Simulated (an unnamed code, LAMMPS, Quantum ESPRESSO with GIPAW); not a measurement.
# Si11B4O28: from melt to NMR spectrum

Wanted: shifts and quadrupolar couplings for each kind of site, and the spectra that follow. The system is an amorphous boron-doped silica of 43 atoms, Si11B4O28.

### Step 1. A classical quench

A disordered network takes many picoseconds of dynamics to form, which is cheap only with a classical potential.

11 SiO2 and 2 B2O3 are placed at random in a cube, melted at 2600 K and cooled at 100 K/ps under a pair potential with partial charges, then annealed from 600 K and put through a short minimisation. The parameters are a working set for making starting structures, not a validated force field for this composition.

Contents of glass.data:

```
glass

43 atoms
3 atom types

0 8.5704 xlo xhi
0 8.5704 ylo yhi
0 8.5704 zlo zhi

Masses

1 28.085 # Si
2 10.810 # B
3 15.999 # O

Atoms # charge

1 1 1.8900 1.3329 1.9548 1.8179
2 1 1.8900 1.9875 6.5993 6.7157
3 1 1.8900 5.3003 7.4129 0.7778
4 1 1.8900 1.3836 4.0245 3.2718
5 1 1.8900 6.8220 3.5391 3.2872
6 1 1.8900 5.6372 4.4069 0.4230
7 1 1.8900 3.9477 3.0801 5.6874
8 1 1.8900 7.3929 5.4873 1.0889
9 1 1.8900 6.4809 8.2982 4.4559
10 1 1.8900 4.9963 1.8256 3.8605
11 1 1.8900 6.3020 0.2896 7.0872
12 2 1.4175 0.0606 4.1811 1.9035
13 2 1.4175 3.4366 8.4074 1.8014
14 2 1.4175 1.3941 8.2796 6.2733
15 2 1.4175 3.0919 4.1919 2.5497
16 3 -0.9450 3.1516 5.7790 8.1402
17 3 -0.9450 8.4365 8.0837 1.0826
18 3 -0.9450 2.5461 4.5745 6.0262
19 3 -0.9450 7.7535 1.1562 3.8678
20 3 -0.9450 0.0722 6.2638 5.3593
21 3 -0.9450 1.6548 0.0880 8.3128
22 3 -0.9450 0.4597 5.4889 0.2791
23 3 -0.9450 3.0827 1.6457 3.4319
24 3 -0.9450 3.4601 7.2898 4.4393
[... 16 lines left out ...]
41 3 -0.9450 6.3168 5.5829 6.8746
42 3 -0.9450 3.4940 7.5061 6.5164
43 3 -0.9450 4.2679 2.0193 1.8447
```

Contents of in.glass:

```
units metal
atom_style charge
boundary p p p
read_data glass.data
pair_style hybrid/overlay coul/dsf 0.25 8.0 buck 7.0 pedone 4.0
pair_coeff * * coul/dsf
pair_coeff 1 1 pedone 0.0 1.0 1.0 20.0 # short-range wall
pair_coeff 1 2 buck 337.7 0.29 0.0 # Si-B
pair_coeff 1 2 pedone 0.0 1.0 1.0 20.0 # short-range wall
pair_coeff 1 3 buck 50306.1 0.161 46.2978 # Si-O
pair_coeff 1 3 pedone 0.0 1.0 1.0 0.3 # short-range wall
pair_coeff 2 2 buck 484.4 0.35 0.0 # B-B
pair_coeff 2 2 pedone 0.0 1.0 1.0 20.0 # short-range wall
pair_coeff 2 3 buck 206941.81 0.124 35.0018 # B-O
pair_coeff 2 3 pedone 0.0 1.0 1.0 0.3 # short-range wall
pair_coeff 3 3 buck 9022.79 0.265 85.0921 # O-O
pair_coeff 3 3 pedone 0.0 1.0 1.0 30.0 # short-range wall
neigh_modify every 1 delay 0 check yes one 4000
minimize 1e-6 1e-6 300 3000
reset_timestep 0
timestep 0.001
velocity all create 2600 5319 mom yes rot yes
thermo_style custom step temp pe press vol density
thermo 5000
fix 1 all nvt temp 2600 2600 0.1
run 20000
unfix 1
timestep 0.002
thermo 958
dump 1 all custom 2300 quench.dump id type xs ys zs
dump_modify 1 sort id
fix 2 all nvt temp 2600 300 0.1
run 11500
unfix 2
undump 1
thermo 2500
fix 3 all nvt temp 600 300 0.1
run 15000
unfix 3

minimize 1e-10 1e-8 2000 20000
write_dump all custom final.dump id type xs ys zs modify sort id
```

On the command line:

```sh
$ lmp -in in.glass -log none -nocite
```

Numbers of over 12 decimals in the logs are rounded to 6 here.

Log:

```text
LAMMPS
  orthogonal box = (0 0 0) to (8.5704 8.5704 8.5704)
  43 atoms
   Step          Temp          E_pair         E_mol          TotEng         Press
         0   0             -148.53155      0             -148.53155      397395.76
       300   0             -513.25745      0             -513.25745     -7209.6533
Minimization stats:
  Stopping criterion = max iterations
  Energy initial, next-to-last, final =
     -148.531549152961  -513.124249387907  -513.257448718962
   Step          Temp          PotEng         Press          Volume        Density
         0   2600          -513.25745      16740.213      629.51093      2.1106468
      5000   2962.6027     -501.56411     -37419.31       629.51093      2.1106468
     10000   1966.8684     -499.49693     -16137.743      629.51093      2.1106468
     15000   2805.6334     -503.86509     -15520.606      629.51093      2.1106468
     20000   2430.5346     -500.70698     -47520.805      629.51093      2.1106468
   Step          Temp          PotEng         Press          Volume        Density
     20000   2430.5346     -500.70698     -47520.805      629.51093      2.1106468
     20118   2840.9222     -502.29915     -29648.841      629.51093      2.1106468
     21076   2468.813      -502.79239      15582.883      629.51093      2.1106468
     22034   2057.9489     -504.28771      33375.219      629.51093      2.1106468
     22992   1897.153      -500.39143     -32756.856      629.51093      2.1106468
     23950   1957.1675     -506.24095     -29395.778      629.51093      2.1106468
     24908   1571.5557     -507.73812     -59882.635      629.51093      2.1106468
     25866   1617.9647     -508.16855     -39811.417      629.51093      2.1106468
     26824   1245.7876     -509.91787     -35825.453      629.51093      2.1106468
     27782   1091.4793     -509.58386      11865.948      629.51093      2.1106468
     28740   894.78393     -510.51123     -11676.409      629.51093      2.1106468
     29698   728.34692     -512.80259     -28501.299      629.51093      2.1106468
     30656   466.57128     -514.45076     -21243.213      629.51093      2.1106468
     31500   312.58103     -515.33855     -15567.625      629.51093      2.1106468
   Step          Temp          PotEng         Press          Volume        Density
     31500   312.58103     -515.33855     -15567.625      629.51093      2.1106468
     32500   555.96237     -514.21509     -10479.443      629.51093      2.1106468
     35000   496.58618     -514.47784     -13526.701      629.51093      2.1106468
     37500   382.93142     -514.34724     -38131.598      629.51093      2.1106468
     40000   424.16801     -514.91675     -35967.068      629.51093      2.1106468
     42500   358.05509     -514.70304     -31414.719      629.51093      2.1106468
     45000   362.92903     -515.16083     -17057.939      629.51093      2.1106468
     46500   301.05714     -515.86839     -28728.466      629.51093      2.1106468
   Step          Temp          PotEng         Press          Volume        Density
     46500   301.05714     -515.86839     -28728.466      629.51093      2.1106468
     46533   301.05714     -517.1131      -26162.814      629.51093      2.1106468
Minimization stats:
  Stopping criterion = linesearch alpha is zero
  Energy initial, next-to-last, final =
     -515.868389831792  -517.113097414288  -517.113097414288
```

### Step 2. Relaxing the model

NMR parameters follow bond lengths and angles closely, so the start is relaxed by DFT first. Cell and atoms are free.

This step: DFT, PBE, plane waves, PAW, scalar-relativistic, relaxation; PAW set soft_1 (unnamed code).

Contents of input.yaml:

```yaml
crystal:
  lattice:
    - [8.5704, 0.0, 0.0]
    - [0.0, 8.5704, 0.0]
    - [0.0, 0.0, 8.5704]
  atoms:
    - { symbol: Si, position: [0.223355, 0.95091, 0.240308] }
    - { symbol: Si, position: [0.358902, 0.799212, 0.837282] }
    - { symbol: Si, position: [0.859324, 0.9045, 0.105717] }
    - { symbol: Si, position: [0.17723, 0.554963, 0.613873] }
    - { symbol: Si, position: [0.840925, 0.517151, 0.445072] }
    - { symbol: Si, position: [0.490343, 0.51952, 0.058078] }
    - { symbol: Si, position: [0.174439, 0.366386, 0.930037] }
    - { symbol: Si, position: [0.861593, 0.522908, 0.087046] }
    - { symbol: Si, position: [0.046429, 0.035299, 0.521203] }
    - { symbol: Si, position: [0.712508, 0.203976, 0.526362] }
    - { symbol: Si, position: [0.683061, 0.981432, 0.787435] }
    - { symbol: B, position: [0.827543, 0.806919, 0.520221] }
    - { symbol: B, position: [0.56672, 0.021949, 0.271488] }
    - { symbol: B, position: [0.147487, 0.037981, 0.859452] }
    - { symbol: B, position: [0.327972, 0.626886, 0.323626] }
    - { symbol: O, position: [0.442473, 0.666886, 0.945263] }
    - { symbol: O, position: [0.865675, 0.714377, 0.084818] }
    - { symbol: O, position: [0.259165, 0.709385, 0.698676] }
    - { symbol: O, position: [0.895812, 0.150419, 0.49391] }
    - { symbol: O, position: [0.191103, 0.053627, 0.401384] }
    - { symbol: O, position: [0.035812, 0.958077, 0.166362] }
    - { symbol: O, position: [0.757683, 0.87003, 0.651242] }
    - { symbol: O, position: [0.595645, 0.114536, 0.403761] }
    - { symbol: O, position: [0.250645, 0.763584, 0.279441] }
    - { symbol: O, position: [0.015658, 0.456986, 0.99177] }
    - { symbol: O, position: [0.197974, 0.419357, 0.747129] }
    - { symbol: O, position: [0.805634, 0.974796, 0.933723] }
    - { symbol: O, position: [0.702237, 0.953176, 0.209373] }
    - { symbol: O, position: [0.503395, 0.919496, 0.802547] }
    - { symbol: O, position: [0.973716, 0.862882, 0.479194] }
    - { symbol: O, position: [0.416275, 0.001049, 0.209721] }
    - { symbol: O, position: [0.095842, 0.034302, 0.704948] }
    - { symbol: O, position: [0.757921, 0.688261, 0.436089] }
    - { symbol: O, position: [0.144418, 0.179253, 0.938485] }
    - { symbol: O, position: [0.990993, 0.54557, 0.562407] }
    - { symbol: O, position: [0.272587, 0.540881, 0.449736] }
    - { symbol: O, position: [0.676961, 0.153244, 0.706051] }
    - { symbol: O, position: [0.889312, 0.468313, 0.268614] }
    - { symbol: O, position: [0.716279, 0.391497, 0.510109] }
    - { symbol: O, position: [0.341775, 0.401343, 0.018871] }
    - { symbol: O, position: [0.67786, 0.476911, 0.041105] }
    - { symbol: O, position: [0.226474, 0.909244, 0.920752] }
    - { symbol: O, position: [0.455838, 0.576497, 0.237178] }
  symmetry: { detect: false }
kpoints:
  mp_grid: { grid: [2, 2, 2] }
scf:
  occupations: { method: fermi_dirac, width: 0.05 }
hamiltonian:
  xc: pbe
  pseudopotentials: { kind: paw, paw: { folder: soft_1 } }
output:
  forces: true
  stress: true
relax:
  f_tol: 0.04
  max_steps: 100
  escape_saddle: false
  cell: { stress_tol: 0.4, fix: [] }
```

On the command line:

```sh
$ dft run input.yaml --threads 6 --pin off --max-ram 15360MiB --backend cpu --events-out ev --progress --plain --runs-dir out
```

Log:

```text
Engine: dft, x86_64-unknown-linux-gnu
Pseudopotentials: kind: paw
Pseudopotential: Si, paw, valence charge 4, recommended cutoff 420 eV (normal), soft_1/Si.paw
Pseudopotential: B, paw, valence charge 3, recommended cutoff 420 eV (normal), soft_1/B.paw
Pseudopotential: O, paw, valence charge 6, recommended cutoff 420 eV (normal), soft_1/O.paw
Functional definition: PBE
  parameter kappa = 0.804
  parameter beta = 0.066725
  exchange = pbe_x(kappa = kappa, mu = beta*pi^2/3)
  correlation = pbe_c(beta = beta)
Crystal: 43 atoms, lattice volume = 629.511 Å³
Basis set: ecut = 420 eV, 12293 PW (Γ), exchange–correlation on 120×120×120 points (8 copies of the dense FFT grid, shifted against one another)
Bands: 155, of which v1, the nominal top of the filled ones, is band 112 counted from 1 (111 counted from 0)
Symmetry: 1 space group operations
k-points: 8
Non-local potential: Si, projectors of the file, l = 0: 2, l = 1: 2, l = 2: 1
Non-local potential: B, projectors of the file, l = 0: 2, l = 1: 2, l = 2: 1
Non-local potential: O, projectors of the file, l = 0: 2, l = 1: 2, l = 2: 1
PAW form: soft (Blöchl's): semilocal exchange-correlation on the pseudo side does not see the compensation charge
PAW one-centre angular grid: Si, 110 points (default); XC on 64 Gauss nodes
PAW one-centre angular grid: B, 110 points (default); XC on 64 Gauss nodes
PAW one-centre angular grid: O, 110 points (default); XC on 64 Gauss nodes
Initial density: superposition of atomic densities (chi_scale 0.1, normalization cell, long waves kept (reshape's long-wave potential 0.06 eV rms))
Initial wavefunctions: pseudopotential atomic-orbital guess
Functional: x = pbe(κ = 0.804, μ = 0.219515), c = pbe(β = 0.066725)
SCF iter   1: F=—  HF=-23569.189768 eV  |F-HF|=—  |Δ(HF+E_count)|=         —  Δρ=1.18e-1  dr2=8.17e1  ethr=3.10e-3  ⟨swp⟩=6.0  Hψ=5576  notcnv=0  defer=124
preconditioner: auto → Resta (q_TF=auto, 2.297 Å⁻¹)  ε∞=2.6  [insulator: Δε(μ)=6.228 eV  Ē_g=17.329 eV  σ=0.050 eV  W_gap=1.00  n_scr=122 (ndim 8)  ℏωp=22.2 eV  f_vac=0.159  D(μ)=0.00/eV (n_scr^D=0)  ε∞_Penn≈2.6]
SCF iter   2: F=—  HF=-23546.924024 eV  |F-HF|=—  |Δ(HF+E_count)|=    2.23e1  Δρ=4.15e-2  dr2=4.92e0  ethr=3.10e-3  ⟨swp⟩=4.1  Hψ=3075  notcnv=0  defer=281
SCF iter   3: F=—  HF=-23546.384076 eV  |F-HF|=—  |Δ(HF+E_count)|=   5.40e-1  Δρ=1.97e-2  dr2=1.53e0  ethr=2.20e-3  ⟨swp⟩=3.0  Hψ=1214  notcnv=0  defer=282
SCF iter   4: F=—  HF=-23546.353224 eV  |F-HF|=—  |Δ(HF+E_count)|=   3.09e-2  Δρ=2.82e-3  dr2=4.66e-2  ethr=6.85e-4  ⟨swp⟩=3.8  Hψ=2230  notcnv=0  defer=300
SCF iter   5: F=—  HF=-23546.362302 eV  |F-HF|=—  |Δ(HF+E_count)|=   9.08e-3  Δρ=1.55e-3  dr2=1.27e-2  ethr=2.08e-5  ⟨swp⟩=2.0  Hψ=1835  notcnv=0  defer=300
SCF iter   6: F=—  HF=-23546.364892 eV  |F-HF|=—  |Δ(HF+E_count)|=   2.59e-3  Δρ=4.18e-4  dr2=1.47e-3  ethr=5.67e-6  ⟨swp⟩=2.0  Hψ=1767  notcnv=0  defer=300
SCF iter   7: F=—  HF=-23546.365694 eV  |F-HF|=—  |Δ(HF+E_count)|=   8.02e-4  Δρ=1.54e-4  dr2=1.65e-4  ethr=6.58e-7  ⟨swp⟩=2.0  Hψ=1558  notcnv=0  defer=300
SCF iter   8: F=—  HF=-23546.365744 eV  |F-HF|=—  |Δ(HF+E_count)|=   4.99e-5  Δρ=8.79e-5  dr2=3.92e-5  ethr=7.39e-8  ⟨swp⟩=2.0  Hψ=1788  notcnv=0  defer=300
SCF iter   9: F=—  HF=-23546.365358 eV  |F-HF|=—  |Δ(HF+E_count)|=   3.86e-4  Δρ=1.61e-5  dr2=1.53e-6  ethr=1.75e-8  ⟨swp⟩=2.0  Hψ=1986  notcnv=0  defer=300
SCF iter  10: F=—  HF=-23546.365359 eV  |F-HF|=—  |Δ(HF+E_count)|=   1.08e-6  Δρ=1.05e-5  dr2=5.20e-7  ethr=6.82e-10  ⟨swp⟩=2.0  Hψ=1825  notcnv=0  defer=300
SCF iter  11: F=-23546.365359 eV  HF=-23546.365359 eV  |F-HF|=1.14e-8  |Δ(HF+E_count)|=   2.15e-8  Δρ=3.02e-6  dr2=4.98e-8  ethr=4.46e-11  ⟨swp⟩=3.0  Hψ=4888  notcnv=0
SCF 1 converged in 11 iterations: F = -23546.365359 eV  dr2 = 4.98e-8
[...]
Internal energy: -23550.153235 eV  (E = F + TS)
E sigma→0 (E₀):  -23550.153235 eV
Fermi energy:    3.986988 eV
--- Per-component energies (eV) ---
  E_band       = -1306.451906
  E_kinetic    = 5479.410932
  E_local      = -16930.394004  (includes V_loc(G=0)·N_el)
  E_nonlocal   = 1739.743909
  E_hartree    = 6464.995148
  E_xc         = -2761.977284
  E_vxc        = -3244.528598  (∫ρ·V_xc dr)
  E_paw        = -10527.009646  (= ΣΔE_a)
  E_vpaw       = -1280.703295  (= ΣTr[D̂ρ^β])
  E_aug_tail   = 0.023090  (compensation charges beyond the density's cutoff)
  E_ewald      = -7014.945381
  E_smearing   = -0.000000  (= −TS)
  E_closure    = 0.000000  (closes the sum)
  Σ components = -23550.153235   (vs F -23550.153235, Δ=0.00e0)
--- Forces (eV/Å), atoms counted from 1 ---
  atom   1  Si    -0.00249073     0.00087035    -0.00143560
  atom   2  Si    -0.00692001     0.00496549     0.00846940
  atom   3  Si    -0.00257112    -0.00097764    -0.00647234
  atom   4  Si     0.00174729     0.00006677    -0.00122641
  atom   5  Si     0.00856230     0.00000227    -0.00110114
  atom   6  Si     0.00231126     0.00129788     0.00195329
  atom   7  Si    -0.00450751     0.00036665     0.00043986
  atom   8  Si     0.00018280     0.00059616    -0.00087483
  atom   9  Si    -0.00305010     0.00728260    -0.00260988
  atom  10  Si    -0.00180265    -0.00232362    -0.00132848
  atom  11  Si     0.00567155     0.00817642    -0.00003377
  atom  12  B     -0.01754745    -0.00299734     0.00024252
  atom  13  B      0.00130539     0.00161488     0.00713942
  atom  14  B      0.00021348    -0.01616121    -0.00941885
[...]
atom  39  O      0.00204119    -0.00380884     0.00234494
  atom  40  O      0.00043801    -0.00128023     0.00287266
  atom  41  O     -0.00391332    -0.00108414    -0.00172826
  atom  42  O      0.00528976     0.00351464    -0.00422943
  atom  43  O     -0.00022743     0.00069126     0.00081326
  max |Σ_I F_I| component: 2.11e-5 eV/Å
--- Stress (GPa, compression-positive) ---
       -0.173254      -0.058808      -0.119554
       -0.058816       0.150463       0.136128
       -0.119546       0.136131       0.214692
  P = ⅓ Tr σ = 0.0640 GPa (0.640 kbar)
--- Relaxed structure (9 steps of the walk, 9 accepted, 1 SCFs on fresh bases) ---
  F+E_penalty+E_count = -23550.15323536 eV   max|allowed force component| = 1.755e-2 eV/Å   (the final SCF, on the basis selected at the relaxed cell)
  cell:  # Å, volume = 599.2683 Å³
    - [7.764491, -0.115127, -0.314210]
    - [-0.115127, 8.768853, 0.151913]
    - [-0.314210, 0.151913, 8.818582]
  atoms:
    - { symbol: Si, position: [0.231810, 0.917806, 0.272105] }
    - { symbol: Si, position: [0.335910, 0.816014, 0.844752] }
    - { symbol: Si, position: [0.864007, 0.901201, 0.084822] }
    - { symbol: Si, position: [0.206404, 0.555849, 0.627802] }
    - { symbol: Si, position: [0.841626, 0.518838, 0.435083] }
    - { symbol: Si, position: [0.457037, 0.543638, 0.081894] }
    - { symbol: Si, position: [0.153833, 0.370905, 0.931921] }
    - { symbol: Si, position: [0.847276, 0.536385, 0.082932] }
    - { symbol: Si, position: [0.060561, 0.038562, 0.518942] }
    - { symbol: Si, position: [0.731685, 0.193484, 0.485460] }
    - { symbol: Si, position: [0.688092, 0.968406, 0.767064] }
    - { symbol: B, position: [0.813682, 0.790752, 0.549984] }
    - { symbol: B, position: [0.573896, 0.011136, 0.248195] }
    - { symbol: B, position: [0.146253, 0.068952, 0.839788] }
    - { symbol: B, position: [0.349207, 0.616992, 0.361609] }
    - { symbol: O, position: [0.399658, 0.694304, 0.978598] }
    - { symbol: O, position: [0.861777, 0.719912, 0.052577] }
    - { symbol: O, position: [0.256228, 0.724087, 0.696417] }
    - { symbol: O, position: [0.928683, 0.164860, 0.441283] }
    - { symbol: O, position: [0.226684, 0.023020, 0.421233] }
    - { symbol: O, position: [0.052008, 0.945666, 0.168453] }
    - { symbol: O, position: [0.731868, 0.815676, 0.678043] }
    - { symbol: O, position: [0.592184, 0.115068, 0.362057] }
    - { symbol: O, position: [0.241174, 0.737971, 0.328457] }
    - { symbol: O, position: [-0.024076, 0.449961, 0.977043] }
    - { symbol: O, position: [0.220990, 0.430696, 0.768523] }
    - { symbol: O, position: [0.819941, 0.989944, 0.919116] }
    - { symbol: O, position: [0.714901, 0.949498, 0.191961] }
    - { symbol: O, position: [0.490832, 0.938329, 0.809926] }
[...]
- { symbol: O, position: [0.713546, 0.377558, 0.484281] }
    - { symbol: O, position: [0.310826, 0.408817, 0.058829] }
    - { symbol: O, position: [0.645192, 0.485301, 0.039475] }
    - { symbol: O, position: [0.186478, 0.925115, 0.897791] }
    - { symbol: O, position: [0.467349, 0.578342, 0.262327] }
[key lines of the parts left out:]
SCF converged after 5 iterations
Free energy (F): -23550.153235 eV
```

Elapsed: 4.5 min, on 6 threads; peak memory 3 GiB.

The steps of the relaxation:

| step | energy less that of the first step (eV) | largest force component (eV/Å) | pressure (GPa) | volume (Å³) |
| --- | --- | --- | --- | --- |
| 1 | 0.0000 | 1.6853 | -5.12 | 629.51 |
| 2 | -1.9479 | 1.0379 | -2.93 | 624.87 |
| 3 | -3.0985 | 1.0360 | 0.41 | 606.53 |
| 4 | -3.4967 | 0.2369 | 0.00 | 603.09 |
| 5 | -3.6592 | 0.1542 | -0.17 | 601.55 |
| 6 | -3.7363 | 0.1054 | 0.06 | 599.64 |
| 7 | -3.7476 | 0.0872 | 0.01 | 599.63 |
| 8 | -3.7503 | 0.0451 | -0.01 | 599.49 |
| 9 | -3.7522 | 0.0192 | -0.01 | 599.27 |
| 10* | -3.7879 | 0.0175 | 0.06 | 599.27 |

Relaxation steps marked * repeat the geometry before them on a plane-wave basis chosen anew for their cell, so energy and pressure can jump there.

| cell as run | before | after | change |
| --- | --- | --- | --- |
| a (Å) | 8.570 | 7.772 | -9.3 % |
| b (Å) | 8.570 | 8.771 | +2.3 % |
| c (Å) | 8.570 | 8.825 | +3.0 % |
| α (°) | 90.00 | 88.00 | -2.2 % |
| β (°) | 90.00 | 94.37 | +4.9 % |
| γ (°) | 90.00 | 91.64 | +1.8 % |
| volume (Å³/atom) | 14.64 | 13.94 | -4.8 % |

The atoms that moved most (Å, as changes of fractional coordinates times the final cell):

| atom | dx | dy | dz | length |
| --- | --- | --- | --- | --- |
| O36 | 0.492 | -0.091 | 0.369 | 0.621 |
| O32 | 0.216 | 0.540 | -0.165 | 0.605 |
| O37 | 0.216 | -0.301 | -0.457 | 0.589 |
| O22 | -0.203 | -0.470 | 0.236 | 0.563 |
| O19 | 0.270 | 0.115 | -0.472 | 0.556 |
| O16 | -0.346 | 0.250 | 0.312 | 0.529 |
| O24 | -0.086 | -0.216 | 0.431 | 0.490 |
| O40 | -0.254 | 0.075 | 0.363 | 0.449 |

(Part 1 of 3 ends here.)

[Banner, clock, file and message-heading lines were taken out of the pw.x and gipaw.x logs.]

[Logs are printed without paths, hosts, clocks, repeated set-up lines and the standing remarks that a program may print on its own settings, such as how far it seeks lower states.]

[Hosts, paths, dates, database ids (printed as entryN), source tags and the programs' standing remarks are cut or masked in the printed files.]

[Where a shifted k mesh is named, it is that of the shielding runs; field gradients and relaxations by the unnamed code can have run on the unshifted mesh.]

[This study's Quantum ESPRESSO runs used a patched development version (8.0dev).]
